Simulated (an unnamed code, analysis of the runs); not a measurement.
# Scatterers in a linear Au chain, part 4 of 5

Aim: how strongly do single defects scatter electrons in this chain?

unnamed code; DFT LDA, plane waves, PAW; relaxation of a chain's period (the session's first sound run).

So far, conductance of the junction (G₀): step 5 (the open system, 14 atoms, defect Li placed at the side …) 0.947.

## 8. The open system, 13 atoms, defect two Au replaced by K, 2 periods apart

This step: DFT LDA, plane waves, PAW; transmission of a junction in a chain (unnamed code).

The transmission is computed for this geometry in the same way.

The input, input.yaml:

```yaml
crystal:
  lattice:
    - [7.5, 0.0, 0.0]
    - [0.0, 7.5, 0.0]
    - [0.0, 0.0, 34.7814011946]
  atoms:
    - { symbol: Au, position: [0.5, 0.5, 0.0] }
    - { symbol: Au, position: [0.5, 0.5, 0.071588661] }
    - { symbol: Au, position: [0.5, 0.5, 0.143177322] }
    - { symbol: Au, position: [0.5, 0.5, 0.214765983] }
    - { symbol: Au, position: [0.5, 0.5, 0.2876032263] }
    - { symbol: K, position: [0.5, 0.5, 0.375782616] }
    - { symbol: Au, position: [0.5, 0.5, 0.4642056695] }
    - { symbol: K, position: [0.5, 0.5, 0.552628723] }
    - { symbol: Au, position: [0.5, 0.5, 0.6408081128] }
    - { symbol: Au, position: [0.5, 0.5, 0.713645356] }
    - { symbol: Au, position: [0.5, 0.5, 0.785234017] }
    - { symbol: Au, position: [0.5, 0.5, 0.856822678] }
    - { symbol: Au, position: [0.5, 0.5, 0.928411339] }
kpoints:
  mp_grid: { grid: [1, 1, 4] }
scf:
  occupations: { method: fermi_dirac, width: 0.05 }
hamiltonian:
  xc: lda
output:
  transmission:
    e_range: [-2, 2]
    de: 0.035
    kmesh: [1, 1]
    reduced_basis: true
    leads: [[12, 0]]
  dos: { projected: true, e_range: [-4, 3] }
  write_potential: true
  write_density: true
  volumetric_format: npy
```

The run is started by

```
dft run input.yaml --threads 4 --pin off --max-ram 8192MiB --backend cpu --events-out ev --progress --plain --runs-dir out
```

Numbers of over 12 decimals in the logs are rounded to 6 here.

Output:

```text
[...]
Crystal: 13 atoms, lattice volume = 1956.454 Å³
Basis set: ecut = 420 eV, 38325 PW (Γ)
Bands: 137, of which v1, the nominal top of the filled ones, is band 114 counted from 1 (113 counted from 0)
Symmetry: 16 space group operations
[...]
k-points: 3 of 4
[...]
SCF iter   1: F=—  HF=-144484.807394 eV  |F-HF|=—  |Δ(HF+E_count)|=         —  Δρ=2.79e-3  dr2=3.12e-1  ethr=1.77e-3  ⟨swp⟩=7.7  Hψ=1767  notcnv=0  defer=12
[...]
SCF iter  19: F=-144484.758307 eV  HF=-144484.758307 eV  |F-HF|=1.75e-8  |Δ(HF+E_count)|=   1.08e-9  Δρ=7.29e-7  dr2=2.52e-8  ethr=4.41e-11  ⟨swp⟩=14.0  Hψ=1831  notcnv=0
[...]
SCF 1 converged in 19 iterations: F = -144484.758307 eV  dr2 = 2.52e-8
[...]
transmission: 44 of 264 steps passed
transmission: 88 of 264 steps passed
[...]
transmission: 264 of 264 steps passed
SCF converged after 19 iterations
Free energy (F): -144484.758307 eV
[...]
Internal energy: -144484.629122 eV  (E = F + TS)
E sigma→0 (E₀):  -144484.693714 eV
Entropy (-TS):   -0.129185 eV (-9.937 meV/atom)
Fermi energy:    -3.134075 eV
[...]
--- Band table (eV) ---
  k-point 0: bands = [... 110 lower, -3.4391, -3.3117, -3.1936, -3.1936, -2.8210, -1.9211, -0.7271, -0.5579, ... 19 higher]
  k-point 1: bands = [... 110 lower, -3.4293, -3.3085, -3.1936, -3.1936, -2.8421, -1.8773, -0.9197, -0.3175, ... 19 higher]
  k-point 2: bands = [... 110 lower, -3.4204, -3.3047, -3.1936, -3.1936, -2.8628, -1.8295, -1.0328, -0.0291, ... 19 higher]
--- Transmission ---
  basis      : 497 plane waves across, 44 finite elements along
  points     : 1, standing for a mesh of 1 x 1
[...]
filled         : 16.0 meV over the level at which it is neutral
    channels       : 3.000000e0 a spin
[...]
junction   : crystal 0 to crystal 0, -0.55 to 31.74 Å
    transmission   : 8.967643e-3 a spin
[...]
conductance    : 1.2425e12 S/m² at 300 K (1.2422e12 on every other energy)
[...]
resistance     : 8.0152e-1 Ω µm² beyond half of each lead's own
```

Elapsed: 41 s, on 4 threads of Intel Xeon Platinum 8375C at 2.90GHz (Ice Lake), shared host; peak memory 3.5 GiB.

This step gave:

```
energy at zero smearing                                      : -144484.6937 eV
transmission at the energy nearest the Fermi level, one spin : 0.008968
step of the lead's Hamiltonian                               : 60.3 meV
conductance of the junction                                  : 0.009020 G₀
```

Transmission, one spin against energy, zero at the Fermi level:

```csv
energy (eV),"transmission, one spin"
-2.000,0.135
-1.965,0.758
-1.790,0.0117
-1.615,0.00222
-1.405,2.4e-4
-1.195,0.0167
-0.985,0.0966
-0.810,0.00642
-0.600,0.00455
-0.390,0.00636
-0.215,0.0112
-0.005,0.00897
0.205,0.00739
0.415,0.00717
0.590,0.00767
0.800,0.00910
1.010,0.0118
1.185,0.0156
1.395,0.0236
1.605,0.0390
1.815,0.0714
```

Table of open channels of the lead, one spin by energy, zero at the Fermi level:

```csv
energy (eV),"open channels of the lead, one spin"
-2.000,3
-1.790,3
-1.615,5
-1.405,5
-1.195,6
-0.985,6
-0.810,4
-0.600,4
-0.390,4
-0.215,4
-0.005,3
0.205,1
0.415,1
0.590,1
0.800,1
1.010,1
1.185,1
1.395,1
1.605,1
1.815,1
```

Projected DOS an atom over height of the atomic layer and energy from the Fermi level. Layers: Au Au Au Au Au K Au K Au Au Au Au Au (hydrogen named only where alone); broadened by a Gaussian of 0.15 eV, since few k-points sample the long cell.

Ten even steps from '0' (0.0 states/eV) to '9' (15.3 states/eV), each cell a mean:
```
0000000000000
0000000000000
0000000000000
0000000000000
0000000000000
0000000000000
1121000001211
1121000001211
1011100011101
3143101013413
4334402044334
3524606064253
3422409042243
1110107010111
0010101010100
0000100010000
0001100011000
1011100011101
1111000001111
1100000000011
0000000000000
0000000000000
```
Columns: height of the atomic layer (Å) from 2.7e-10 to 32.3 (not evenly spaced); rows upwards: energy from the Fermi level (eV) from -3.98 to 1.47.

The conductance is 0.00902 G₀, with 3 channels a spin open in the lead. The lead's Hamiltonian steps by 60.3 meV, which the program calls too much for a lead. The largest term of the program's error estimate is 20 %.

## 9. Landauer integrals, 13 atoms

This step: Landauer integrals over the computed T(E), interpolated linearly between its energies (analysis of the runs above).

Numbers from this step:

| Property | Result |
| --- | --- |
| conductance at 300 K, interpolated from T(E) | 0.009032 G₀ |
| thermopower at 300 K | 12.38 μV/K |
| Lorenz number over L0 | 1.041 |

T(E) held rigid; rough near sharp steps of T(E). The conductance at 300 K by shift of the leads' level:

shift of the leads' level (eV), conductance at 300 K (G₀) and a bar:
```
    -1.65      0.003 
    -1.55      0.001 
    -1.25      0.008 #
    -1.15      0.057 #######
    -1.00      0.254 ##############################
    -0.90      0.031 ###
    -0.80      0.007 #
    -0.70      0.005 
    -0.60      0.005 
    -0.50      0.005 
    -0.40      0.006 #
    -0.25      0.010 #
    -0.15      0.013 #
    -0.05      0.010 #
     0.05      0.008 #
     0.15      0.008 #
     0.25      0.007 #
     0.35      0.007 #
     0.45      0.007 #
     0.60      0.008 #
     0.70      0.008 #
     0.80      0.009 #
     0.90      0.010 #
     1.00      0.012 #
     1.10      0.014 #
     1.20      0.016 ##
     1.35      0.022 ##
     1.45      0.027 ###
     1.55      0.034 ####
     1.65      0.045 #####
```

T(E) held rigid; rough near sharp steps of T(E). Table of thermopower at 300 K by shift of the leads' level:

```csv
shift of the leads' level (eV),thermopower at 300 K (μV/K)
-1.65,81.5
-1.55,68.2
-1.25,-197
-1.15,-162
-1.00,69.4
-0.90,191
-0.80,78.3
-0.70,13.5
-0.60,-5.25
-0.50,-11.8
-0.40,-15.7
-0.25,-31.8
-0.15,8.12
-0.05,17.2
0.05,9.13
0.15,5.21
0.25,2.45
0.35,0.154
0.45,-1.86
0.60,-4.50
0.70,-6.08
0.80,-7.58
0.90,-9.02
1.00,-10.4
1.10,-11.8
1.20,-13.2
1.35,-15.4
1.45,-17.0
1.55,-18.6
1.65,-20.3
```

The two levels move by half the bias each and T(E) is held rigid. Current from the zero-bias T(E) against bias:

```csv
bias (V),current from the zero-bias T(E) (μA)
0.000,0
0.100,0.0704
0.200,0.143
0.300,0.221
0.400,0.302
0.500,0.374
0.600,0.437
0.700,0.494
0.800,0.548
0.900,0.599
1.000,0.648
1.100,0.697
1.200,0.745
1.300,0.793
1.400,0.842
1.500,0.895
1.600,0.953
1.700,1.03
1.800,1.14
1.900,1.40
2.000,2.11
```

The thermopower is 12.4 μV/K. The Lorenz ratio is 1.04, where the Wiedemann-Franz law gives 1. Moving the level by up to 0.1 eV either way gives 6.9 to 20 μV/K.

## 10. Relaxing the junction, 13 atoms, defect one Au replaced by Zn

This step: DFT LDA, plane waves, PAW; relaxation of a junction in a chain, ends held (unnamed code).

System of this step: linear Au chain, one Au replaced by Zn. The cell holds 13 atoms: 12 Au and 1 Zn. Its edges and angles: a = 7.500 Å, b = 7.500 Å, c = 32.117 Å, α = 90.0°, β = 90.0°, γ = 90.0°. Regions: held atoms, 7 atoms (7 Au); free atoms, 6 atoms (5 Au and 1 Zn). Vacuum lies along a and b. The structure's axis is c.

6 atoms at the defect are free to relax, while 7 stay where the perfect chain has them, so that the ends still repeat as a lead.

The input, input.yaml:

```yaml
crystal:
  lattice:
    - [7.5, 0.0, 0.0]
    - [0.0, 7.5, 0.0]
    - [0.0, 0.0, 32.1174011946]
  atoms:
    - { symbol: Au, position: [0.5, 0.5, 0.0] }
    - { symbol: Au, position: [0.5, 0.5, 0.077526632] }
    - { symbol: Au, position: [0.5, 0.5, 0.155053264] }
    - { symbol: Au, position: [0.5, 0.5, 0.232579896] }
    - { symbol: Au, position: [0.5, 0.5, 0.310106527] }
    - { symbol: Au, position: [0.5, 0.5, 0.387633159] }
    - { symbol: Zn, position: [0.5, 0.5, 0.461236684] }
    - { symbol: Au, position: [0.5, 0.5, 0.534840209] }
    - { symbol: Au, position: [0.5, 0.5, 0.612366841] }
    - { symbol: Au, position: [0.5, 0.5, 0.689893473] }
    - { symbol: Au, position: [0.5, 0.5, 0.767420104] }
    - { symbol: Au, position: [0.5, 0.5, 0.844946736] }
    - { symbol: Au, position: [0.5, 0.5, 0.922473368] }
kpoints:
  mp_grid: { grid: [1, 1, 2] }
scf:
  occupations: { method: fermi_dirac, width: 0.05 }
hamiltonian:
  xc: lda
relax:
  constraints: [{ sites: [0, 1, 2, 3, 10, 11, 12] }]
  f_tol: 0.03
  max_steps: 40
```

Output:

```text
Warning: crystal.symmetry: narrowed to the stabiliser of the relax constraints — unitary ops 16 → 8; lowered at sites 3, 9 (the operations that carried what is held of a site onto what its image site leaves free; the constrained walk keeps no symmetry that its constraints do not admit)
[...]
Crystal: 13 atoms, lattice volume = 1806.604 Å³
Basis set: ecut = 420 eV, 35427 PW (Γ)
Bands: 144, of which v1, the nominal top of the filled ones, is band 120 counted from 1 (119 counted from 0)
Symmetry: 8 space group operations
k-points: 2
[...]
SCF iter   1: F=—  HF=-157599.105707 eV  |F-HF|=—  |Δ(HF+E_count)|=         —  Δρ=2.72e-3  dr2=2.27e-1  ethr=1.77e-3  ⟨swp⟩=7.0  Hψ=1205  notcnv=0  defer=2
[...]
SCF iter  10: F=-157599.092265 eV  HF=-157599.092277 eV  |F-HF|=1.16e-5  |Δ(HF+E_count)|=   2.39e-6  Δρ=1.54e-5  dr2=1.37e-5  ethr=9.37e-9  ⟨swp⟩=4.0  Hψ=865  notcnv=0
SCF 1 converged in 10 iterations: F = -157599.092265 eV  dr2 = 1.37e-5
[...]
relax step   1: F+E_penalty+E_count = -157599.09226505 eV  Δ(F+E_penalty+E_count) = +0.000e0 eV  max|allowed force component| = 6.416e-1 eV/Å  Δτ_max = 0.0000 Å  (10 SCF iters, dr2 threshold 2.25e-5 eV, accepted)
[...]
SCF iter   6: F=-157599.115534 eV  HF=-157599.115556 eV  |F-HF|=2.14e-5  |Δ(HF+E_count)|=   8.61e-7  Δρ=2.10e-5  dr2=2.30e-5  ethr=1.07e-8  ⟨swp⟩=3.5  Hψ=951  notcnv=0
SCF 2 converged in 6 iterations: F = -157599.115534 eV  dr2 = 2.30e-5
relax step   2: F+E_penalty+E_count = -157599.11553446 eV  Δ(F+E_penalty+E_count) = -2.327e-2 eV  max|allowed force component| = 7.413e-2 eV/Å  Δτ_max = 0.0430 Å  (6 SCF iters, dr2 threshold 2.57e-5 eV, accepted)
SCF iter   1: F=—  HF=-157599.117406 eV  |F-HF|=—  |Δ(HF+E_count)|=         —  Δρ=2.34e-4  dr2=1.71e-3  ethr=3.54e-6  ⟨swp⟩=5.0  Hψ=717  notcnv=0  defer=35
[...]
SCF iter   9: F=-157599.116291 eV  HF=-157599.116291 eV  |F-HF|=4.72e-8  |Δ(HF+E_count)|=   2.25e-8  Δρ=1.31e-6  dr2=5.82e-8  ethr=4.17e-11  ⟨swp⟩=3.5  Hψ=933  notcnv=0
SCF 3 converged in 9 iterations: F = -157599.116291 eV  dr2 = 5.82e-8
[...]
relax step   3: F+E_penalty+E_count = -157599.11629110 eV  Δ(F+E_penalty+E_count) = -7.566e-4 eV  max|allowed force component| = 6.909e-3 eV/Å  Δτ_max = 0.0113 Å  (9 SCF iters, accepted)
SCF converged after 9 iterations
Free energy (F): -157599.116291 eV
[...]
Internal energy: -157598.960884 eV  (E = F + TS)
E sigma→0 (E₀):  -157599.038588 eV
Entropy (-TS):   -0.155407 eV (-11.954 meV/atom)
Fermi energy:    -3.551248 eV
[...]
--- Forces (eV/Å), atoms counted from 1 ---
  atom   1  Au     0.00000000     0.00000000    -0.00201461
  atom   2  Au    -0.00000000     0.00000000    -0.03249819
  atom   3  Au     0.00000000     0.00000000    -0.05077149
  atom   4  Au    -0.00000000     0.00000000     0.01591867
  atom   5  Au     0.00000000     0.00000000    -0.00623786
  atom   6  Au     0.00000000     0.00000000    -0.00168195
  atom   7  Zn    -0.00000000     0.00000000    -0.00024048
  atom   8  Au    -0.00000000     0.00000000    -0.00022169
  atom   9  Au     0.00000000     0.00000000     0.00690937
  atom  10  Au    -0.00000000     0.00000000     0.00448425
  atom  11  Au    -0.00000000     0.00000000     0.03207228
  atom  12  Au    -0.00000000     0.00000000     0.03203191
  atom  13  Au     0.00000000     0.00000000     0.00227706
  max |Σ_I F_I| component: 2.73e-5 eV/Å
--- Relaxed structure (3 steps of the walk, 3 accepted, 0 SCFs on fresh bases) ---
  F+E_penalty+E_count = -157599.11629110 eV   max|allowed force component| = 6.909e-3 eV/Å
  atoms:
    - { symbol: Au, position: [0.5, 0.5, 7.692308275395977e-11] }
    - { symbol: Au, position: [0.5, 0.5, 0.077527] }
    - { symbol: Au, position: [0.5, 0.5, 0.155053] }
    - { symbol: Au, position: [0.5, 0.5, 0.232580] }
    - { symbol: Au, position: [0.5, 0.5, 0.310398] }
    - { symbol: Au, position: [0.5, 0.5, 0.388859] }
    - { symbol: Zn, position: [0.5, 0.5, 0.461214] }
    - { symbol: Au, position: [0.5, 0.5, 0.533569] }
    - { symbol: Au, position: [0.5, 0.5, 0.612023] }
    - { symbol: Au, position: [0.5, 0.5, 0.689836] }
    - { symbol: Au, position: [0.5, 0.5, 0.767420] }
    - { symbol: Au, position: [0.5, 0.5, 0.844947] }
    - { symbol: Au, position: [0.5, 0.5, 0.922473] }
```

Elapsed: 14 s, on 4 threads; peak memory 2.4 GiB.

Relaxation path:

```csv
step,energy less that of the first step (eV),largest force component (eV/Å)
1,0.0000,0.6416
2,-0.0233,0.0741
3,-0.0240,0.0069
```

The atoms that moved most (Å):

```csv
atom,dx,dy,dz,length
Au8,0.000,0.000,-0.041,0.041
Au6,0.000,0.000,0.039,0.039
Au9,0.000,0.000,-0.011,0.011
Au5,0.000,0.000,0.009,0.009
```

Numbers from this step:

```
energy at zero smearing : -157599.0386 eV
```

The largest force component on a free atom ends at 0.007 eV/Å, under the limit of 0.03. Zn ends nearest to Au at 2.32 Å and Au at 2.32 Å.

(Continued in part 5 of 5.)

[Logs are printed without paths, hosts, clocks, repeated set-up lines and the standing remarks that a program may print on its own settings, such as how far it seeks lower states.]

[Hosts, paths, dates, database ids (printed as entryN), source tags and the programs' standing remarks are cut or masked in the printed files.]
